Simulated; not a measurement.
**GaN (honeycomb bilayer): the gap up the ladder of methods**

Wanted: a ladder of band gaps for GaN (honeycomb bilayer), from density functionals to G0W0.

Calculated with an electronic-structure code; density functionals, hybrids and G0W0, plane waves, PAW.

## Step 1: The structure

The cell holds 4 atoms: 2 Ga and 2 N. Its edges and angles: a = 3.204 Å, b = 3.204 Å, c = 31.100 Å, α = 90.0°, β = 90.0°, γ = 120.0°. Regions: layer 1 (GaN-hc), 2 atoms (1 Ga and 1 N); layer 2 (GaN-hc), 2 atoms (1 Ga and 1 N). Vacuum lies along c.

The structure was relaxed with PBE-D3(BJ). The runs that relaxed it are not among those shown. The Coulomb interaction is cut off across the vacuum.

The logs state that the PAW files were generated under PBE.

## Step 2: PBE on the 9×9×1 mesh

Levels along a band path and on the mesh show where this functional puts the band edges.

This step: DFT, PBE, plane waves, PAW; PAW set soft_1.

Input file input.yaml:

```yaml
crystal:
  lattice:
    - [3.2040127423, 0.0, 0.0]
    - [-1.6020063712, 2.7747564289, 0.0]
    - [0.0, 0.0, 31.1]
  atoms:
    - { symbol: Ga, position: [0.3333333333, 0.6666666667, 0.4367666773] }
    - { symbol: "N", position: [0.6666666667, 0.3333333333, 0.4364445185] }
    - { symbol: Ga, position: [0.3333333333, 0.6666666667, 0.5632333227] }
    - { symbol: "N", position: [0.6666666667, 0.3333333333, 0.5635554815] }
  periodic: [true, true, false]
kpoints:
  mp_grid: { grid: [9, 9, 1] }
  band_path:
    path:
      - [0, 0, 0]
      - [0.5, 0, 0]
      - [0.3333333333333, 0.3333333333333, 0]
      - [0, 0, 0]
    npoints: 10
hamiltonian:
  xc: pbe
  pseudopotentials: { kind: paw, paw: { folder: soft_1 } }
scf:
  occupations: { method: fermi_dirac, width: 0.02 }
  n_extra_bands: 5
output:
  eigenvalues: true
  write_density: true
  write_potential: true
  elf: true
  volumetric_format: npy
```

On the command line:

```bash
$ dft run input.yaml --threads 4 --pin off --max-ram 17510MiB --backend cpu --events-out ev --progress --plain --runs-dir out
```

Numbers of over 12 decimals in the logs are rounded to 6 here.

Log:

```text
scf.n_extra_bands = 5 over 18 filled bands (N_el = 36.0): the run solves 23 bands
Engine: dft, aarch64-unknown-linux-gnu
Pseudopotentials: kind: paw
Pseudopotential: Ga, paw, valence charge 13, recommended cutoff 420 eV (normal), soft_1/Ga.paw
Pseudopotential: N, paw, valence charge 5, recommended cutoff 420 eV (normal), soft_1/N.paw
Functional definition: PBE
  parameter kappa = 0.804
  parameter beta = 0.066725
  exchange = pbe_x(kappa = kappa, mu = beta*pi^2/3)
  correlation = pbe_c(beta = beta)
Crystal: 4 atoms, lattice volume = 276.490 Å³
Basis set: ecut = 420 eV, 5455 PW (Γ)
Bands: 23, of which v1, the nominal top of the filled ones, is band 18 counted from 1 (17 counted from 0)
Symmetry: 12 space group operations
Space group: P-6m2 (ITA 187), of the structure as read, at distance tolerance 6.5e-5 Å
k-points: 12 of 81 (time reversal used)
Non-local potential: Ga, projectors of the file, l = 0: 2, l = 1: 2, l = 2: 3, l = 3: 1
Non-local potential: N, projectors of the file, l = 0: 2, l = 1: 2, l = 2: 1
PAW form: soft (Blöchl's): semilocal exchange-correlation on the pseudo side does not see the compensation charge
PAW one-centre angular grid: Ga, 590 points (default); XC on 64 Gauss nodes
PAW one-centre angular grid: N, 110 points (default); XC on 64 Gauss nodes
Initial density: superposition of atomic densities (neutral atoms: chi_scale 0, normalization atom)
Initial wavefunctions: pseudopotential atomic-orbital guess
Functional: x = pbe(κ = 0.804, μ = 0.219515), c = pbe(β = 0.066725)
SCF iter   1: F=—  HF=-8339.878830 eV  |F-HF|=—  |Δ(HF+E_count)|=         —  Δρ=7.50e-2  dr2=1.99e1  ethr=3.10e-3  ⟨swp⟩=10.5  Hψ=1822  notcnv=0
preconditioner: auto → Resta (q_TF=auto, 1.942 Å⁻¹)  ε∞=1.7  [insulator: Δε(μ)=3.837 eV  Ē_g=15.718 eV  σ=0.020 eV  W_gap=1.00  n_scr=18 (ndim 8)  ℏωp=13.4 eV  f_vac=0.725  D(μ)=0.00/eV (n_scr^D=0)  ε∞_Penn≈1.7  vacuum switching on, ρ_ref=1.8e-2 e/Å³]
SCF iter   2: F=—  HF=-8335.142549 eV  |F-HF|=—  |Δ(HF+E_count)|=    4.74e0  Δρ=4.01e-2  dr2=2.95e0  ethr=3.10e-3  ⟨swp⟩=4.4  Hψ=797  notcnv=0  defer=12
SCF iter   3: F=—  HF=-8334.427117 eV  |F-HF|=—  |Δ(HF+E_count)|=   7.15e-1  Δρ=1.16e-2  dr2=2.38e-1  ethr=3.10e-3  ⟨swp⟩=3.3  Hψ=704  notcnv=0  defer=11
SCF iter   4: F=—  HF=-8334.420711 eV  |F-HF|=—  |Δ(HF+E_count)|=   6.41e-3  Δρ=3.96e-3  dr2=2.46e-2  ethr=6.62e-4  ⟨swp⟩=3.3  Hψ=606  notcnv=0  defer=12
SCF iter   5: F=—  HF=-8334.398407 eV  |F-HF|=—  |Δ(HF+E_count)|=   2.23e-2  Δρ=1.00e-3  dr2=2.27e-3  ethr=6.84e-5  ⟨swp⟩=3.1  Hψ=707  notcnv=0  defer=12
SCF iter   6: F=—  HF=-8334.397845 eV  |F-HF|=—  |Δ(HF+E_count)|=   5.62e-4  Δρ=2.00e-4  dr2=1.30e-4  ethr=6.30e-6  ⟨swp⟩=2.7  Hψ=467  notcnv=0  defer=12
SCF iter   7: F=—  HF=-8334.397915 eV  |F-HF|=—  |Δ(HF+E_count)|=   7.03e-5  Δρ=6.82e-5  dr2=2.47e-5  ethr=3.62e-7  ⟨swp⟩=2.4  Hψ=496  notcnv=0  defer=12
SCF iter   8: F=—  HF=-8334.397914 eV  |F-HF|=—  |Δ(HF+E_count)|=   1.20e-6  Δρ=4.30e-5  dr2=7.23e-6  ethr=6.87e-8  ⟨swp⟩=2.8  Hψ=442  notcnv=0  defer=12
SCF iter   9: F=—  HF=-8334.397913 eV  |F-HF|=—  |Δ(HF+E_count)|=   5.28e-7  Δρ=1.45e-5  dr2=4.03e-7  ethr=2.01e-8  ⟨swp⟩=2.9  Hψ=526  notcnv=0  defer=12
SCF iter  10: F=-8334.397913 eV  HF=-8334.397913 eV  |F-HF|=2.50e-8  |Δ(HF+E_count)|=   1.07e-7  Δρ=3.88e-6  dr2=2.94e-8  ethr=2.78e-10  ⟨swp⟩=13.8  Hψ=1483  notcnv=0
SCF 1 converged in 10 iterations: F = -8334.397913 eV  dr2 = 2.94e-8
[...]
NSCF: frozen V_eff on 31 k-points
WARN: The output density's exchange-correlation potential varies sharply where the density is thin. Do not read a vacuum level from v_tot or v_xc, or from such a field of the output density. On a cell that repeats whose density bears no net charge and no dipole along the vacuum's axis use v_es (v_loc + v_h of the components); under efield.dipole_correction with no amplitude use v_es + v_field, which holds any externa [...]
SCF converged after 10 iterations
Free energy (F): -8334.397913 eV
Harris-Foulkes:  -8334.397913 eV  (|F-HF|=2.50e-8)
Internal energy: -8334.397913 eV  (E = F + TS)
E sigma→0 (E₀):  -8334.397913 eV
Fermi energy:    -4.322465 eV
--- Per-component energies (eV) ---
  E_band       = -539.989197
  E_kinetic    = 477.119454
  E_local      = -76065.706297  (includes V_loc(G=0)·N_el)
  E_nonlocal   = -111.916001
  E_hartree    = 38141.727673
  E_xc         = -242.671349
  E_vxc        = -258.810076  (∫ρ·V_xc dr)
  E_paw        = -4244.624367  (= ΣΔE_a)
  E_vpaw       = -864.119732  (= ΣTr[D̂ρ^β])
  E_aug_tail   = 0.001306  (compensation charges beyond the density's cutoff)
  E_ewald      = 33711.671669
  E_smearing   = -0.000000  (= −TS)
  E_closure    = -0.000000  (closes the sum)
  Σ components = -8334.397913   (vs F -8334.397913, Δ=0.00e0)
--- Band table (eV; the first three rows and the last of 12) ---
  k-point 0: bands = [... 14 lower, -5.6220, -5.6220, -5.6045, -5.6045, -3.4807, -2.5374, -0.4076 (-0.4137°), -0.2578, ... 1 higher]
  k-point 1: bands = [... 14 lower, -6.6578, -6.5648, -5.8702, -5.8501, -2.7355, -1.8432, -0.2387 (-0.2425°), 0.0348, ... 1 higher]
  k-point 2: bands = [... 14 lower, -7.5174, -6.8343, -6.4442, -6.4193, -1.7049, -0.8647 (-0.8647°), -0.0368 (-0.0370°), 0.7736, ... 1 higher]
  k-point 11: bands = [... 14 lower, -9.6354, -9.5603, -5.4816, -5.1781, -1.0410, 0.4552, 1.8593, 2.7250, ... 1 higher]
  ° read free of the cell's end (the report's vacuum.weakly_bound_levels)
```

Elapsed: 8.3 s, on 4 threads of Arm Neoverse N1, shared host; peak memory 0.52 GiB.

The column dr2 measures how far the density is from self-consistency, as an energy; F and HF (Harris–Foulkes) agree once it is small.

Numbers from this step:

* filled bands: 18
* gap: 1.697 eV
* valence top at: K
* conduction bottom at: Γ
* least direct gap: 2.124 eV
* cell height: 31.1 Å
* thickness between outer atoms: 3.953 Å
* ionisation potential (top face): 5.178 eV
* electron affinity (top face): 3.481 eV

Over mesh and path the gap is 1.697 eV, from k = (0.333, 0.333, 0.000) to k = Γ. The least direct gap found is 2.124 eV, at k = Γ. The program's warnings for this run: xc potential rough in thin density.

## Step 3: PBE+SOC on the 9×9×1 mesh

This run has two-component orbitals with spin-orbit coupling.

This step: DFT, PBE with spin-orbit coupling, plane waves, PAW; PAW set soft_1.

input.yaml, the sections that differ from step 2:

```yaml
kpoints:
  mp_grid: { grid: [9, 9, 1] }
  band_path:
    path: [[0.0, 0.0, 0.0], [0.5, 0.0, 0.0], [0.3333333333, 0.3333333333, 0.0]]
    npoints: 1
hamiltonian:
  xc: pbe
  pseudopotentials: { kind: paw_fr, paw: { folder: soft_1 } }
scf:
  occupations: { method: fixed }
  n_extra_bands: 10
magnetization:
  noncollinear: true
  spin_orbit: true
# crystal, output: as in step 2
```

Log:

```text
[...]
non-collinear run that drives no moment, with spin-orbit: no starting moment large enough to seed its density (crystal.atoms[].spin), no starting occupations that ask for one, no magnetisation constraint and no magnetic field, so the semilocal B_xc is pinned to zero
Crystal: 4 atoms, lattice volume = 276.490 Å³
Basis set: ecut = 420 eV, 5455 PW (Γ)
Bands: 46, of which v1, the nominal top of the filled ones, is band 36 counted from 1 (35 counted from 0)
Symmetry: 12 space group operations + 12 with time reversal
[...]
k-points: 12 of 81 (time reversal used)
Projection manifold: j_resolved (fully-relativistic pseudo-atomic orbitals)
[...]
site 0: m = (+0.0000, +0.0000, +0.0000) μB, |m| = 0.0000 μB  (R = 0.76 Å)
  site 1: m = (+0.0000, +0.0000, +0.0000) μB, |m| = 0.0000 μB  (R = 0.76 Å)
  site 2: m = (+0.0000, +0.0000, +0.0000) μB, |m| = 0.0000 μB  (R = 0.76 Å)
  site 3: m = (+0.0000, +0.0000, +0.0000) μB, |m| = 0.0000 μB  (R = 0.76 Å)
Free energy (F): -8334.558929 eV
[...]
Internal energy: -8334.558929 eV  (E = F + TS)
E sigma→0 (E₀):  -8334.558929 eV
Fermi energy:    -5.174895 eV
[...]
--- Band table (eV; the first three rows and the last of 12) ---
  k-point 0: bands = [... 32 lower, -5.6109, -5.6109, -5.5992, -5.5992, -3.4805, -3.4805, -2.5373, -2.5373, ... 6 higher]
  k-point 1: bands = [... 32 lower, -5.8706, -5.8706, -5.8505, -5.8505, -2.7355, -2.7355, -1.8433, -1.8433, ... 6 higher]
  k-point 2: bands = [... 32 lower, -6.4444, -6.4444, -6.4198, -6.4198, -1.7050, -1.7050, -0.8650 (-0.8650°), -0.8650 (-0.8650°), ... 6 higher]
  k-point 11: bands = [... 32 lower, -5.4854, -5.4781, -5.1819, -5.1749, -1.0432, -1.0419, 0.4521, 0.4539, ... 6 higher]
  ° read free of the cell's end (the report's vacuum.weakly_bound_levels)
[key lines of the parts left out:]
SCF converged after 9 iterations
Magnetization: |M| = 0.0000 μB,  M = (+0.0000, +0.0000, +0.0000) μB
```

The job ended after 34 s (4 threads; peak memory 1.4 GiB; 2.1 min of CPU time).

Numbers from this step:

```yaml
gap: 1.694 eV
valence_top_at: K
conduction_bottom_at: Γ
least_direct_gap: 2.119 eV
cell_height: 31.1 Å
thickness_between_outer_atoms: 3.953 Å
ionisation_potential_top_face: 5.175 eV
electron_affinity_top_face: 3.480 eV
```

Over mesh and listed points the gap is 1.694 eV, from k = (0.333, 0.333, 0.000) to k = Γ. The least direct gap found is 2.119 eV, at k = Γ. PBE+SOC against PBE: 1.694 − 1.697 = −0.003 eV, with the same mesh, set of files (read in its fully relativistic form for the spin-orbit run) and cutoff, and both edges at the same k points. The spin-orbit run sees mesh and listed points alone, so its gap is an upper bound: the coupling can move an edge off these points, the more so as this crystal has no centre of inversion, and the change over the zone, its sign included where it is small, is not known. The program's warnings for this run: xc potential rough in thin density.

## Step 4: HSE06 on the 6×6×1 mesh

HSE06 mixes in a quarter of exact exchange at short range.

This step: DFT, HSE06, plane waves, PAW; PAW set soft_1.

Changes to input.yaml since step 3:

```diff
@@ -12,3 +12,3 @@
 kpoints:
-  mp_grid: { grid: [9, 9, 1] }
+  mp_grid: { grid: [6, 6, 1] }
   band_path:
@@ -17,15 +17,8 @@
 hamiltonian:
-  xc: pbe
-  pseudopotentials: { kind: paw_fr, paw: { folder: soft_1 } }
+  xc: hse06
+  pseudopotentials: { kind: paw, paw: { folder: soft_1 } }
 scf:
   occupations: { method: fixed }
-  n_extra_bands: 10
-magnetization:
-  noncollinear: true
-  spin_orbit: true
+  n_extra_bands: 5
 output:
   eigenvalues: true
-  write_density: true
-  write_potential: true
-  elf: true
-  volumetric_format: npy
```

Log:

```text
[...]
davidson cushion auto → on  (no smearing: the cushion is to keep the highest requested band from converging to the state above it; pin scf.eigensolver.cushion to override)
Crystal: 4 atoms, lattice volume = 276.490 Å³
Basis set: ecut = 420 eV, 5455 PW (Γ)
Bands: 23, of which v1, the nominal top of the filled ones, is band 18 counted from 1 (17 counted from 0)
[... 1 set-up line left out ...]
[...]
k-points: 7 of 36 (time reversal used)
[...]
k-point 0: bands = [... 14 lower, -6.2913, -6.2913, -6.2722, -6.2722, -2.9741, -1.9102, -0.2045, -0.0531, ... 1 higher]
  k-point 1: bands = [... 14 lower, -8.2004, -7.9177, -6.8372, -6.8126, -1.7253, -0.7871, 0.2190, 0.6553, ... 1 higher]
  k-point 2: bands = [... 14 lower, -7.7846, -7.7529, -7.4903, -6.8837, -0.4133, 0.2514, 0.3935, 1.7455, ... 1 higher]
  k-point 6: bands = [... 14 lower, -10.5765, -10.4965, -6.2109, -5.8694, -0.4739, 1.1394, 2.7812, 3.1476, ... 1 higher]
  the weakly bound empty levels are not read free of the cell's end (exact_exchange)
[key lines of the parts left out:]
Free energy (F): -8335.164327 eV
Fermi energy:    -5.869402 eV
```

Wall time 75 s (4 threads); peak memory 3.2 GiB.

Numbers from this step:

- gap: 2.895 eV
- valence top at: K
- conduction bottom at: Γ
- least direct gap: 3.298 eV
- ionisation potential (top face): 5.869 eV
- electron affinity (top face): 2.974 eV
- exact-exchange fraction: 0.25

Over mesh and listed points the gap is 2.895 eV, from k = (0.333, 0.333, 0.000) to k = Γ. The least direct gap found is 3.298 eV, at k = Γ. HSE06 against PBE: 2.895 − 1.697 = +1.198 eV. The runs also differ in mesh (9×9×1 and 6×6×1), so how much of this comes from the functional alone is not known.

## Step 5: G0W0@PBE, 6×6×1 mesh, 407 empty bands, screening to 75 eV, PAW set soft_1 files

G0W0 replaces the xc potential by a self-energy built once from the orbitals of the start. Levels are corrected in the window of bands that the input names, at points of the mesh.

This step: G0W0 on PBE, plane waves, PAW; PAW set soft_1.

Changes to input.yaml since step 4:

```diff
@@ -13,7 +13,4 @@
   mp_grid: { grid: [6, 6, 1] }
-  band_path:
-    path: [[0.0, 0.0, 0.0], [0.5, 0.0, 0.0], [0.3333333333, 0.3333333333, 0.0]]
-    npoints: 1
 hamiltonian:
-  xc: hse06
+  xc: pbe
   pseudopotentials: { kind: paw, paw: { folder: soft_1 } }
@@ -21,4 +18,8 @@
   occupations: { method: fixed }
-  n_extra_bands: 5
-output:
-  eigenvalues: true
+  convergence: { dr2_threshold: 1.0e-10 }
+gw:
+  n_empty_bands: 407
+  ecut_chi: 75.0
+  qp_bands: [v2, c2]
+  qp_kpoints: band_edges
+  screening: { model: contour_deformation }
```

Log:

```text
[...]
Crystal: 4 atoms, lattice volume = 276.490 Å³
Basis set: ecut = 420 eV, 5455 PW (Γ)
Bands: 22, of which v1, the nominal top of the filled ones, is band 18 counted from 1 (17 counted from 0)
[... 1 set-up line left out ...]
[...]
k-points: 7 of 36 (time reversal used)
[...]
1    20     -1.3243    -8.5771    -3.0480   -12.6081  0.7837    -0.3095    -0.3413  root
[...]
6    17     -5.4766   -20.8843     3.2569   -16.8535  0.7243    -6.2709    -6.2505  root
     6    18     -5.1729   -21.3137     3.2077   -17.4112  0.7263    -5.8827    -5.8677  root
     6    19     -1.0389    -5.3905    -3.6178    -9.6466  0.7852    -0.3890    -0.4007  root
     6    20      0.4573    -5.7576    -3.8802   -10.4577  0.7644     1.2853     1.2773  root
[key lines of the parts left out:]
SCF converged after 12 iterations
Free energy (F): -8334.390245 eV
Fermi energy:    -5.172890 eV
```

It took 4.9 min on 4 threads; peak memory 3.6 GiB; 19 min of CPU time.

This step gave:

```yaml
bands_summed: 425
plane_waves_in_the_screening_matrix: 391
g0w0_gap_over_the_corrected_points: 3.196 eV
k_of_the_valence_top: 0.3333, 0.3333, 0
k_of_the_conduction_bottom: 0, 0, 0
starting_gap_on_the_mesh: 1.696 eV
z_at_the_valence_top: 0.7263
z_at_the_conduction_bottom: 0.7925
least_direct_g0w0_gap_over_the_corrected_points: 3.680 eV
```

Over 6 of 7 irreducible mesh points the G0W0 gap is 3.196 eV, from k = (0.333, 0.333, 0.000) to k = Γ. The PBE gap of this run on the mesh is 1.696 eV. The two states that bound the G0W0 gap lie that far apart at the start, so the correction of the gap is 3.196 − 1.696 = +1.500 eV.

## Step 6: The ladder

Each gap is the least one over the points named; times are wall times on shared hosts, not benchmarks. A G0W0 time includes the run's own self-consistent start. Runs with listed points see these and the mesh alone, so an edge that moves elsewhere is missed. Rows marked * are further runs, not shown as steps, whose inputs differ from the G0W0 step on the same start in the columns given; solver thresholds can differ too.

| level | mesh | files, cutoff | bands summed, screening | points | gap (eV) | valence top | conduction bottom | least direct gap (eV) | time |
| --- | --- | --- | --- | --- | --- | --- | --- | --- | --- |
| PBE | 9×9×1 | soft_1 PAW, 420 eV | - | mesh and path | 1.697 | (0.333, 0.333, 0.000) | Γ | 2.124 | 8.3 s |
| PBE+SOC | 9×9×1 | soft_1 PAW, 420 eV | - | mesh and listed points | 1.694 | (0.333, 0.333, 0.000) | Γ | 2.119 | 34 s |
| HSE06 | 6×6×1 | soft_1 PAW, 420 eV | - | mesh and listed points | 2.895 | (0.333, 0.333, 0.000) | Γ | 3.298 | 75 s |
| G0W0@PBE* | 6×6×1 | soft_1 PAW, 420 eV | 182, 41 eV | 6 of 7 irreducible mesh points | 3.047 | (0.333, 0.333, 0.000) | Γ | 3.489 | 58 s |
| G0W0@PBE | 6×6×1 | soft_1 PAW, 420 eV | 425, 75 eV | 6 of 7 irreducible mesh points | 3.196 | (0.333, 0.333, 0.000) | Γ | 3.680 | 4.9 min |

## Step 7: What came out

```
PBE, over mesh and path                                          : 1.697 eV
PBE+SOC, over mesh and listed points                             : 1.694 eV
HSE06, over mesh and listed points                               : 2.895 eV
G0W0@PBE (425 bands, 6×6×1), over 6 of 7 irreducible mesh points : 3.196 eV
known limits                                                     : finite bands, screening cutoff and k mesh; no spin-orbit coupling in G0W0; d shells not analysed
```

The rows run from 1.694 eV (PBE+SOC) to 3.196 eV (G0W0@PBE (425 bands, 6×6×1)). They differ in mesh, bands and screening cutoff of G0W0 and the points over which the gap was sought as well as in level, so only pairs that share these are like for like. PBE+SOC against PBE: 1.694 − 1.697 = −0.003 eV, with the same mesh, set of files (read in its fully relativistic form for the spin-orbit run) and cutoff, and both edges at the same k points. The spin-orbit run sees mesh and listed points alone, so its gap is an upper bound: the coupling can move an edge off these points, the more so as this crystal has no centre of inversion, and the change over the zone, its sign included where it is small, is not known. G0W0@PBE (425 bands, 6×6×1) moves the gap of its own start on the mesh by 3.196 − 1.696 = +1.500 eV, between the same two levels. Both edges that PBE shows over mesh and path lie at k points where levels were corrected. Levels at other points were not corrected, so a lower G0W0 gap elsewhere in the zone is not ruled out. What spin-orbit coupling does to the G0W0 levels was not computed, so no sum with the G0W0 gap is formed. For G0W0@PBE: from 182 bands and 41 eV to 425 bands and 75 eV the gap moves by 3.196 − 3.047 = +0.149 eV; bands and screening cutoff rise together, so their parts are not told apart. Two runs can't test a law of convergence, so the limit is not known. The G0W0 runs are scalar-relativistic. One-shot GW is known to converge slowly in bands for compounds with shallow d shells. The cell holds Ga; the filling of the d shell and its place against the gap were not analysed here. No pair of G0W0 runs that differ in the mesh alone is shown (6×6×1 is a supercell whose nearest images lie 19 Å apart), so the error from the mesh is not known here. G0W0 is shown with one set of atomic data (soft_1 PAW), so the error from the files is not known here.

[Paths, hosts, dates, memory and timing lines, banners, echoed tables and standing remarks are left out of the program output.]

[Logs are printed without paths, hosts, clocks, repeated set-up lines and the standing remarks that a program may print on its own settings, such as how far it seeks lower states.]

[Runs of the session that timed out or met a known fault of the program may be left out.]

[Cells called generated may have been cut or substituted from an entry of the Crystallography Open Database or the Materials Project.]

[Hosts, paths, dates, database ids (printed as entryN), source tags and the programs' standing remarks are cut or masked in the printed files.]
